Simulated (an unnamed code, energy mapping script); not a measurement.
**Spin model of VN in the zinc-blende structure from collinear orders**

Wanted: the magnetic order of VN in the zinc-blende structure, its couplings and an estimate of its ordering temperature, by PBE+U with a computed U.

Calculated with the unnamed code; PBE with U on V d by linear response, ortho-atomic projectors; plane waves, U on orthogonalised atomic orbitals unless named otherwise, collinear spin, no spin–orbit coupling.

## Step 1: The starting structure

It takes space group F-43m (No. 216, cubic). Conventional cell: a = 4.593 Å, b = 4.593 Å, c = 4.593 Å, α = 90.00°, β = 90.00°, γ = 90.00°. V has 4 N at 1.99 Å nearest. Nearest to N lie 4 V at 1.99 Å. zincblende prototype, lattice guessed from radii. Farther neighbours and most contacts between anions are not listed.

This cell was built for the study (zincblende prototype, lattice guessed from radii), not taken from an experiment; the compound need not form in this structure.

The cell was relaxed beforehand in the unnamed code under PBE with U = 3.2 eV on V d, ortho-atomic projectors, from parallel moments.

With a computed U no number in the result is fitted to experiment, though U carries the errors of its own one-shot run.

## Step 2: U by linear response

A small shift of the shell's potential moves charge, once with all else frozen (χ₀) and once with the crystal screening it (χ); U is the difference of their inverses, taken as matrices. The response is summed over a mesh of wavevectors, so that a shifted site feels less of its own images.

Contents of input.yaml:

```yaml
crystal:
  lattice:
    - [0.0, -2.296510482, -2.296510482]
    - [-2.296510482, 0.0, -2.296510482]
    - [2.296510482, 2.296510482, -4.593020964]
  atoms:
    - { symbol: V, position: [0.5, 0.5, 0.5], spin: 2.0 }
    - { symbol: V, position: [0.0, 0.0, 0.0], spin: -2.0 }
    - { symbol: "N", position: [0.125, 0.125, 0.625] }
    - { symbol: "N", position: [0.625, 0.625, 0.125] }
magnetization:
  spin_polarized: true
kpoints:
  mp_grid: { grid: [8, 8, 8] }
hamiltonian:
  xc: pbe
  hubbard:
    sites: [{ species: V, l: d, u_eff: linear-response }]
    projectors: ortho-atomic
    lr: { qmesh: [2, 2, 2], qmesh_shift: [0.5, 0.5, 0.5] }
scf:
  occupations: { method: fermi_dirac, width: 0.05 }
output:
  eigenvalues: true
```

Command:

```
$ dft run input.yaml --threads 4 --pin off --max-ram 8192MiB --backend cpu --events-out ev --progress --plain --runs-dir out
```

Numbers of over 12 decimals in the logs are rounded to 6 here.

Log:

```text
Engine: dft, aarch64-unknown-linux-gnu
Pseudopotentials: kind: paw
Pseudopotential: V, paw, valence charge 13, recommended cutoff 420 eV (normal), V.paw
Pseudopotential: N, paw, valence charge 5, recommended cutoff 420 eV (normal), N.paw
Functional definition: PBE
  parameter kappa = 0.804
  parameter beta = 0.066725
  exchange = pbe_x(kappa = kappa, mu = beta*pi^2/3)
  correlation = pbe_c(beta = beta)
davidson cushion auto → on  (block headroom 6 < Hubbard manifold empty extent 7; pin scf.eigensolver.cushion to override)
LR-U cycle 1: input U_eff = [0.000, 0.000] eV
Crystal: 4 atoms, lattice volume = 48.447 Å³
Basis set: ecut = 420 eV, 935 PW (Γ)
Bands: 24, of which v1, the nominal top of the filled ones, is band 18 counted from 1 (17 counted from 0)
Symmetry: 6 space group operations
Space group: R3m (ITA 160), of the structure as read, at distance tolerance 3.6e-5 Å
Magnetic group: BNS 160.68 (UNI 1298), of the structure as read, at distance tolerance 3.6e-5 Å
k-points: 65 of 512 (time reversal used)
Non-local potential: V, projectors of the file, l = 0: 3, l = 1: 2, l = 2: 3, l = 3: 1
Non-local potential: N, projectors of the file, l = 0: 2, l = 1: 2, l = 2: 1
PAW form: soft (Blöchl's): semilocal exchange-correlation on the pseudo side does not see the compensation charge
PAW one-centre angular grid: V, 590 points (default); XC on 64 Gauss nodes
PAW one-centre angular grid: N, 110 points (default); XC on 64 Gauss nodes
Initial density: superposition of atomic densities (chi_scale 0.1, normalization cell, long waves kept (reshape's long-wave potential 0.00 eV rms))
Starting moments: Σ|m| = 4 μB on 2 of 4 sites
Starting magnetic order: antiferromagnet; a translation exchanges its spin sublattices: spin-degenerate at every k-point
Initial wavefunctions: pseudopotential atomic-orbital guess
Functional: x = pbe(κ = 0.804, μ = 0.219515), c = pbe(β = 0.066725)
iter 1 solved again at ethr=6.63e-3 eV; its pass at ethr=1.00e-1 eV (dr2=2.39e0 eV) is discarded
SCF iter   1: F=—  HF=-6595.917596 eV  |F-HF|=—  |Δ(HF+E_count)|=         —  Δρ=5.67e-2 (↑5.67e-2 ↓5.67e-2)  dr2=2.39e0  dr2_m=1.01e0  M=0.000 μB ∫|m|=2.845 μB  β_m=0.30  ethr=6.63e-3  ⟨swp⟩=2.6  Hψ=7965  notcnv=0
preconditioner: auto → Kerker (q_TF=auto, 2.597 Å⁻¹)  [metal: Δε(μ)=0.027 eV  Ē_g=7.724 eV  σ=0.050 eV  W_gap=0.13  n_scr=16 (ndim 8)  ℏωp=23.9 eV  f_vac=0.000  D(μ)=4.02/eV (n_scr^D=48)]
spin=Collinear: Kerker preconditioning applied to the charge; magnetization (m = ρ↑ − ρ↓) channel mixes plain (no charge-response kernel on spin).
SCF iter   2: F=—  HF=-6595.798671 eV  |F-HF|=—  |Δ(HF+E_count)|=   1.19e-1  Δρ=4.02e-2 (↑4.02e-2 ↓4.02e-2)  dr2=7.84e-1  dr2_m=5.60e-1  M=0.000 μB ∫|m|=2.797 μB  β_m=0.30  ethr=6.63e-3  ⟨swp⟩=2.0  Hψ=3446  notcnv=0
SCF iter   3: F=—  HF=-6595.800822 eV  |F-HF|=—  |Δ(HF+E_count)|=   2.15e-3  Δρ=3.11e-2 (↑3.11e-2 ↓3.11e-2)  dr2=2.47e-1  dr2_m=3.68e-1  M=0.000 μB ∫|m|=2.689 μB  β_m=0.30  ethr=2.18e-3  ⟨swp⟩=2.2  Hψ=3456  notcnv=0
iter 4 solved again at ethr=6.61e-5 eV; its pass at ethr=6.86e-4 eV (dr2=2.38e-2 eV) is discarded
SCF iter   4: F=—  HF=-6595.839299 eV  |F-HF|=—  |Δ(HF+E_count)|=   3.85e-2  Δρ=2.58e-2 (↑2.58e-2 ↓2.58e-2)  dr2=2.42e-2  dr2_m=2.84e-1  M=0.000 μB ∫|m|=2.541 μB  β_m=0.30  ethr=6.61e-5  ⟨swp⟩=2.0  Hψ=7173  notcnv=0
SCF iter   5: F=—  HF=-6595.885175 eV  |F-HF|=—  |Δ(HF+E_count)|=   4.59e-2  Δρ=1.97e-2 (↑1.97e-2 ↓1.97e-2)  dr2=3.01e-3  dr2_m=1.71e-1  M=0.000 μB ∫|m|=2.481 μB  β_m=0.30  ethr=6.61e-5  ⟨swp⟩=3.0  Hψ=4181  notcnv=0
SCF iter   6: F=—  HF=-6595.914677 eV  |F-HF|=—  |Δ(HF+E_count)|=   2.95e-2  Δρ=1.56e-2 (↑1.56e-2 ↓1.56e-2)  dr2=9.75e-4  dr2_m=1.08e-1  M=0.000 μB ∫|m|=2.424 μB  β_m=0.30  ethr=8.37e-6  ⟨swp⟩=3.0  Hψ=4300  notcnv=0
[...]
NSCF: frozen V_eff on 576 k-points
DFPT response loops at q = (0.25, 0.25, 0.25) (fractional): mixed as the last ones told, above
NSCF: frozen V_eff on 576 k-points
DFPT response loops at q = (0.25, 0.25, -0.25) (fractional): mixed as the last ones told, above
LR-U cycle 1: largest |computed − input| of the U and V asked for = 5.6638 eV
LR-U result after 1 cycle(s), on the 2×2×2 q mesh at shift [0.5, 0.5, 0.5]:
  orbit [0]: n₀ = 3.6680, χ₀ = -2.0477 eV⁻¹, χ = -0.1628 eV⁻¹, U = 5.664 eV, projected Ū = 5.664 eV over the magnetic orbit of site 0 (written back: yes)
  orbit [1]: n₀ = 3.6680, χ₀ = -2.0477 eV⁻¹, χ = -0.1628 eV⁻¹, U = 5.664 eV, projected Ū = 5.664 eV over the magnetic orbit of site 0 (written back: yes)
  q = [0.2500, 0.2500, 0.2500], weight 0.2500: sites [0] shifted on 288 pairs of k-points with 24 bands, 12 passes, the loops' stops and last bands leave some 5.6e-5 eV⁻¹ in χ
  q = [0.2500, 0.2500, -0.2500], weight 0.2500: sites [0] shifted on 288 pairs of k-points with 24 bands, 12 passes, the loops' stops and last bands leave some 7.1e-5 eV⁻¹ in χ
  q = [0.2500, -0.2500, 0.2500], weight 0.5000: sites [0] shifted on 512 pairs of k-points with 24 bands, 12 passes, the loops' stops and last bands leave some 7.0e-5 eV⁻¹ in χ
[...]
spin=Collinear: Kerker preconditioning applied to the charge; magnetization (m = ρ↑ − ρ↓) channel mixes plain (no charge-response kernel on spin).
[...]
spin-set hold released at iteration 7 (site moments contracting): the magnetisation degrees of freedom join the quasi-Newton model from the next iteration; the mixer history was flushed
[...]
SCF 2 converged in 17 iterations: F = -6586.921642 eV  dr2 = 1.91e-8
Symmetry: 3 space group operations
k-points: 90 of 512 (time reversal used)
[...]
Starting moments: Σ|m| = 4 μB on 2 of 4 sites; this step starts from the density that it was given
[...]
the translation (0.5, 0.5, 0.5) carries every atom to within crystal.symmetry.tolerance of an atom of its element with the starting moment reversed, but both spin channels are solved: the run starts from a saved state that isn't shown to keep it, or this solve from the single point that its walk made first
[...]
SCF converged after 17 iterations
Magnetization: 0.0000 μB (18.0000 up, 18.0000 down)
Absolute magnetization: 4.2363 μB (∫|ρ↑−ρ↓|, with the PAW one-centre terms)
Spin contamination: 2.0419 ħ² per cell (⟨S²⟩ above its minimum at these occupations)
Per-site moments (μB) at R_I (Å): [(1.544995, 0.820395), (-1.544995, 0.820395), (-0.074600, 0.820395), (0.074600, 0.820395)]
Free energy (F): -6586.921642 eV
Harris-Foulkes:  -6586.921642 eV  (|F-HF|=1.24e-8)
Internal energy: -6586.921640 eV  (E = F + TS)
E sigma→0 (E₀):  -6586.921641 eV
Entropy (-TS):   -0.000002 eV (-0.000 meV/atom)
Fermi energy:    11.650622 eV
--- Per-component energies (eV) ---
  E_band       = -395.310043
  E_kinetic    = 931.809216
  E_local      = -2696.000970  (includes V_loc(G=0)·N_el)
  E_nonlocal   = 4.031429
  E_hartree    = 1143.325548
  E_xc         = -379.585436
  E_vxc        = -481.254678  (∫ρ·V_xc dr)
  E_hubbard    = 6.722729  (on-site DFT+U / exact-exchange correction)
  E_vhub       = -5.763919  (the Hubbard potential's part of the band-sum identity)
  E_paw        = -2481.815167  (= ΣΔE_a)
  E_vpaw       = -434.785134  (= ΣTr[D̂ρ^β])
  E_aug_tail   = 0.000812  (compensation charges beyond the density's cutoff)
  E_ewald      = -3115.409802
  E_smearing   = -0.000002  (= −TS)
  E_closure    = -0.000000  (closes the sum)
  Σ components = -6586.921642   (vs F -6586.921642, Δ=0.00e0)
--- Band table (eV; the first three rows and the last of 130) ---
  k-point 0 ↑: bands = [... 14 lower, 8.4458, 8.4458, 10.0949, 10.0949, 14.2941, 14.4157, 16.1014, 16.1014, ... 2 higher]
  k-point 1 ↑: bands = [... 14 lower, 8.4770, 8.4770, 10.0463, 10.0463, 14.4376, 14.5726, 16.0221, 16.0221, ... 2 higher]
  k-point 2 ↑: bands = [... 14 lower, 8.5623, 8.5623, 9.9210, 9.9210, 14.7739, 15.0452, 15.8809, 15.8809, ... 2 higher]
  k-point 64 ↓: bands = [... 14 lower, 8.8949, 9.1553, 10.7111, 11.0149, 12.4425, 13.5269, 14.9454, 15.1750, ... 2 higher]
Occupation matrices written to <dir>
```

Elapsed: 2.8 min, on 4 threads of Arm Neoverse V2, shared host; peak memory 2 GiB.

The response of each shell:

| site | electrons | χ₀ (1/eV) | χ (1/eV) | U (eV) |
| --- | --- | --- | --- | --- |
| V1 | 3.668 | -2.048 | -0.1628 | 5.66 |
| V2 | 3.668 | -2.048 | -0.1628 | 5.66 |

For V1 the on-site elements alone give 1/χ₀ − 1/χ = 5.65 eV, the inverses of the full matrices 5.66 eV, and the program reports 5.66 eV. The state, moments and gap printed next belong to the closing SCF at this U.

The mean over each element's sites is typed into the runs below, where the first set of runs used U = 3.2 eV on V d, ortho-atomic projectors.

## Step 3: A run to fix the orbital filling

A corrected shell can settle in several orbital fillings. One parallel run, with an occupation width a fifth wider than the orders use, therefore is to supply the occupation matrices. All orders start from them.

Contents of input.yaml:

```yaml
crystal:
  lattice:
    - [0.0, 2.296510482, 2.296510482]
    - [2.296510482, 0.0, 2.296510482]
    - [2.296510482, 2.296510482, 0.0]
  atoms:
    - { symbol: V, position: [0.0, 0.0, 0.0], spin: 2.0 }
    - { symbol: "N", position: [0.25, 0.25, 0.25] }
magnetization:
  spin_polarized: true
kpoints:
  mp_grid: { grid: [10, 10, 10] }
hamiltonian:
  xc: pbe
  hubbard:
    sites: [{ species: V, l: d, u_eff: 5.66 }]
    projectors: ortho-atomic
scf:
  occupations: { method: fermi_dirac, width: 0.06 }
output:
  eigenvalues: true
```

Log:

```text
[...]
Crystal: 2 atoms, lattice volume = 24.223 Å³
Basis set: ecut = 420 eV, 459 PW (Γ)
Bands: 14, of which v1, the nominal top of the filled ones, is band 9 counted from 1 (8 counted from 0)
Symmetry: 24 space group operations
[...]
k-points: 47 of 1000 (time reversal used)
[...]
Starting moments: Σ|m| = 2 μB on 1 of 2 sites
[...]
SCF iter   1: F=—  HF=-3292.891675 eV  |F-HF|=—  |Δ(HF+E_count)|=         —  Δρ=6.25e-2 (↑3.20e-2 ↓6.25e-2)  dr2=2.23e0  dr2_m=1.58e-1  M=2.000 μB ∫|m|=2.453 μB  β_m=1.00  ethr=3.10e-3  ⟨swp⟩=3.6  Hψ=5909  notcnv=0
[...]
SCF iter  15: F=-3293.576937 eV  HF=-3293.576937 eV  |F-HF|=7.28e-10  |Δ(HF+E_count)|=   3.02e-7  Δρ=3.10e-6 (↑2.39e-6 ↓3.10e-6)  dr2=9.76e-10  dr2_m=1.51e-9  M=2.000 μB ∫|m|=2.509 μB  ethr=2.74e-10  ⟨swp⟩=3.9  Hψ=4192  notcnv=0
SCF 1 converged in 15 iterations: F = -3293.576937 eV  dr2 = 9.76e-10
[...]
Symmetry: 4 space group operations
k-points: 144 of 1000 (time reversal used)
[...]
an SCF along what the orbitals of the run's state read of its open shells (or to have them read: on a GPU, or by another smearing), with 20 of the crystal's symmetry operations given up (144 k-points in place of 47), reached no lower state that the run goes on to. This is no proof of a minimum
SCF converged after 15 iterations
Magnetization: 2.0000 μB (10.0000 up, 8.0000 down)
Absolute magnetization: 2.5088 μB (∫|ρ↑−ρ↓|, with the PAW one-centre terms)
[...]
Per-site moments (μB) at R_I (Å): [(1.678370, 0.820395), (-0.237678, 0.820395)]
Free energy (F): -3293.576937 eV
[...]
Internal energy: -3293.574791 eV  (E = F + TS)
E sigma→0 (E₀):  -3293.575864 eV
Entropy (-TS):   -0.002146 eV (-1.073 meV/atom)
Fermi energy:    11.381112 eV
[...]
--- Band table (eV; the first three rows and the last of 94) ---
  k-point 0 ↑: bands = [... 5 lower, 8.0260, 8.0260, 8.0260, 8.8137, 8.8137, 14.0288, 17.2687, 17.2687, ... 1 higher]
  k-point 1 ↑: bands = [... 5 lower, 7.7927, 7.9719, 7.9719, 8.9093, 8.9093, 14.4736, 17.0062, 17.1723, ... 1 higher]
  k-point 2 ↑: bands = [... 5 lower, 7.3252, 7.7960, 7.7960, 9.2300, 9.2300, 15.1828, 16.6843, 16.8791, ... 1 higher]
  k-point 46 ↓: bands = [... 5 lower, 7.6714, 8.6077, 9.2082, 13.2930, 15.4783, 16.6210, 17.2603, 18.0209, ... 1 higher]
Occupation matrices written to <dir>
```

The job ended after 2.8 s (4 threads; peak memory 0.47 GiB; 9.1 s of CPU time).

Numbers from this step:

```yaml
final_state: ferromagnetic
electrons_in_the_corrected_shells: 3.455 e
largest_moment: 1.678 μB
```

## Step 4: Run 1 (parallel; cell A, 4 atoms)

The parallel order is the zero of energy for this cell and mesh.

Contents of input.yaml:

```yaml
crystal:
  lattice:
    - [0.0, -2.296510482, -2.296510482]
    - [-2.296510482, 0.0, -2.296510482]
    - [2.296510482, 2.296510482, -4.593020964]
  atoms:
    - { symbol: V, position: [0.5, 0.5, 0.5], spin: 2.0 }
    - { symbol: V, position: [0.0, 0.0, 0.0], spin: 2.0 }
    - { symbol: "N", position: [0.125, 0.125, 0.625] }
    - { symbol: "N", position: [0.625, 0.625, 0.125] }
magnetization:
  spin_polarized: true
kpoints:
  mp_grid: { grid: [9, 9, 9] }
hamiltonian:
  xc: pbe
  hubbard:
    sites:
      - { species: V, l: d, u_eff: 5.66 }
      - { site: 0, l: d, u_eff: 5.66, starting_ns: [{ spin: up, occupation_matrix: v1_major }, { spin: down, occupation_matrix: v1_minor }] }
      - { site: 1, l: d, u_eff: 5.66, starting_ns: [{ spin: up, occupation_matrix: v1_major }, { spin: down, occupation_matrix: v1_minor }] }
    projectors: ortho-atomic
    occupation_matrices:
      v1_major:
        matrix:
          - [0.952, 0.0, 0.0, 0.0, 0.0]
          - [0.0, 0.325, 0.0, 0.0, 0.0]
          - [0.0, 0.0, 0.325, 0.0, 0.0]
          - [0.0, 0.0, 0.0, 0.952, 0.0]
          - [0.0, 0.0, 0.0, 0.0, 0.325]
      v1_minor:
        matrix:
          - [0.062, 0.0, 0.0, 0.0, 0.0]
          - [0.0, 0.152, 0.0, 0.0, 0.0]
          - [0.0, 0.0, 0.152, 0.0, 0.0]
          - [0.0, 0.0, 0.0, 0.062, 0.0]
          - [0.0, 0.0, 0.0, 0.0, 0.152]
scf:
  occupations: { method: fermi_dirac, width: 0.05 }
output:
  eigenvalues: true
```

Log:

```text
[...]
Crystal: 4 atoms, lattice volume = 48.447 Å³
Basis set: ecut = 420 eV, 935 PW (Γ)
Bands: 24, of which v1, the nominal top of the filled ones, is band 18 counted from 1 (17 counted from 0)
Symmetry: 12 space group operations
[...]
k-points: 85 of 729 (time reversal used)
[...]
Starting moments: Σ|m| = 4 μB on 2 of 4 sites
[...]
SCF iter   1: F=—  HF=-6587.558685 eV  |F-HF|=—  |Δ(HF+E_count)|=         —  Δρ=6.40e-2 (↑6.40e-2 ↓6.14e-2)  dr2=5.94e0  dr2_m=5.15e-1  M=4.000 μB ∫|m|=4.565 μB  β_m=1.00  ethr=3.10e-3  ⟨swp⟩=3.5  Hψ=14175  notcnv=0
[...]
SCF iter  13: F=-6587.153782 eV  HF=-6587.153782 eV  |F-HF|=2.62e-10  |Δ(HF+E_count)|=   2.41e-6  Δρ=3.74e-6 (↑2.92e-6 ↓3.74e-6)  dr2=4.59e-9  dr2_m=3.31e-9  M=4.000 μB ∫|m|=5.004 μB  ethr=2.69e-10  ⟨swp⟩=4.6  Hψ=13254  notcnv=0
SCF 1 converged in 13 iterations: F = -6587.153782 eV  dr2 = 4.59e-9
[...]
SCF converged after 13 iterations
Magnetization: 4.0000 μB (20.0000 up, 16.0000 down)
Absolute magnetization: 5.0044 μB (∫|ρ↑−ρ↓|, with the PAW one-centre terms)
[...]
Per-site moments (μB) at R_I (Å): [(1.677333, 0.820395), (1.677333, 0.820395), (-0.234193, 0.820395), (-0.234193, 0.820395)]
Free energy (F): -6587.153782 eV
[...]
Internal energy: -6587.152209 eV  (E = F + TS)
E sigma→0 (E₀):  -6587.152996 eV
Entropy (-TS):   -0.001573 eV (-0.393 meV/atom)
Fermi energy:    11.410747 eV
[...]
--- Specified on-site occupations, and those of the state reported ---
  electrons in the specified blocks: 6.9180 specified, 6.9071 found
  site 0 (l=d) ↑: largest change of an orbital's occupation 0.0021; electrons 2.8790 specified, 2.8745 found; spectral distance 0.0036
[...]
site 0 (l=d) ↓: largest change of an orbital's occupation 0.0003; electrons 0.5800 specified, 0.5790 found; spectral distance 0.0005
[...]
--- Band table (eV; the first three rows and the last of 170) ---
  k-point 0 ↑: bands = [... 14 lower, 8.0335, 8.0335, 8.8080, 8.8080, 10.4408, 10.4408, 13.4360, 14.0343, ... 2 higher]
  k-point 1 ↑: bands = [... 14 lower, 8.0166, 8.0166, 8.8368, 8.8368, 10.3697, 10.3697, 13.5468, 14.1810, ... 2 higher]
  k-point 2 ↑: bands = [... 14 lower, 7.9632, 7.9632, 8.9302, 8.9302, 10.1760, 10.1760, 13.8619, 14.5707, ... 2 higher]
  k-point 84 ↓: bands = [... 14 lower, 9.2128, 9.2369, 13.8019, 13.8065, 15.6981, 15.8453, 16.3927, 16.4976, ... 2 higher]
Occupation matrices written to <dir>
```

Wall time 6.7 s (4 threads); peak memory 0.51 GiB; 24 s of CPU time.

Spin moment in the sphere by atom:

```
atom  spin moment in the sphere (μB)
  V1                            1.68
  V2                            1.68
  N3                           -0.23
  N4                           -0.23
```

The run ends ferromagnetic.

(Continued in part 2 of 3.)

[Logs and program files are shortened in this print: banners, set-up blocks, solver, clock and traceback lines can be left out without a mark of their own.]

[Logs are printed without paths, hosts, clocks, repeated set-up lines and the standing remarks that a program may print on its own settings, such as how far it seeks lower states.]

[Hosts, paths, dates, database ids (printed as entryN), source tags and the programs' standing remarks are cut or masked in the printed files.]

[Where a cell is said to come from a database of computed structures, the database is the Materials Project.]
